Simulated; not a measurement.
# Ag/LiH/TiAl: predicting the conductance of a thicker barrier

How it was computed: unnamed code, plane waves with PAW datasets, PBE. Interfaces are relaxed in a short slab (with D3(BJ) where the barrier is layered), set between ideal electrode layers that go on as semi-infinite leads, and the zero-bias conductance G at 300 K comes from T(E) on a typed mesh. The error is the largest of the program's estimates from energy step, mesh, the leads' potential steps and neutrality; its separate bound for narrow resonances between the energies solved isn't counted and can be far larger. The lower electrode is Ag (fcc 001), the upper TiAl (L1_0 001) and the barrier LiH (rock salt 001), on a net of side 2.934 Å; d is the distance between the electrodes' last planes.

The runs shown:

| planes in the barrier | d (Å) | G (S/m²) | error (%) | lead step (meV) |
| --- | --- | --- | --- | --- |
| 2 | 7.30 | 5.41e12 | 81 | 8 |
| 3 | 9.31 | 1.39e12 | 19 | 8 |
| 4 | 11.32 | 3.87e11 | 20 | 8 |
| 5 | 13.33 | 1.15e11 | 22 | 8 |

**Question.** A further run has 6 planes, d = 15.33 Å. Fit G ∝ exp(−βd) to the rows shown and predict its conductance.

Working: Take y = ln G: 29.32, 27.96, 26.68 and 25.47. The means are d = 10.31 Å and y = 27.36; Σ(Δd Δy) = −12.90 and Σ(Δd)² = 20.20, so the slope is −0.639 Å⁻¹ (β = 0.639 Å⁻¹). At d = 15.33 Å, y = 27.36 − 0.639 × 5.02 = 24.15, or G = 3.09e10 S/m².

**The withheld run.** The run gave 3.55e10 S/m², with an error estimate of 25 % and a lead step of 8 meV. The prediction is 0.87 times that, too low by 13 %. That lies within the runs' own error estimates, carried through the fit.

**Limits.** The interfaces are ideal, one cell wide, strained to a common net and relaxed from one registry with their symmetry kept. PBE's gaps are too small, so true decay constants are likely larger where the Fermi level lies deep in a gap. No spin-orbit coupling, phonons, disorder or image charges enter. The rows shown are chosen by tests on error estimates (under 100 to 120 %), lead steps (under 150 meV, though the program warns over 25), intact interfaces and, for fits, a steady trend in the rows shown; the data set holds 414 series of this kind, and not all pass.

Measured cost of this study's runs, whether or not they are used above (PBE, cutoff 420 eV), all on 4 threads of Arm Neoverse V2, shared host:

| run | formula | atoms | k-mesh | wall time |
| --- | --- | --- | --- | --- |
| cell relaxation | Ag | 2 | 12×12×8 | 2.6 s |
| cell relaxation | TiAl | 2 | 12×12×8 | 2.6 s |
| relaxation of atoms | Li2TiAlAg2H2 | 16 | 8×8×1 | 33 s |
| SCF and transmission | Li2Ti8Al7Ag8H2 | 27 | 10×10×1 | 2.5 min |
| SCF and transmission | Li3Ti8Al7Ag8H3 | 29 | 10×10×1 | 2.7 min |
| SCF and transmission | Li4Ti8Al7Ag8H4 | 31 | 10×10×1 | 2.8 min |
| SCF and transmission | Li5Ti8Al7Ag8H5 | 33 | 10×10×1 | 3 min |
| SCF and transmission | Li6Ti8Al7Ag8H6 | 35 | 10×10×1 | 3.1 min |
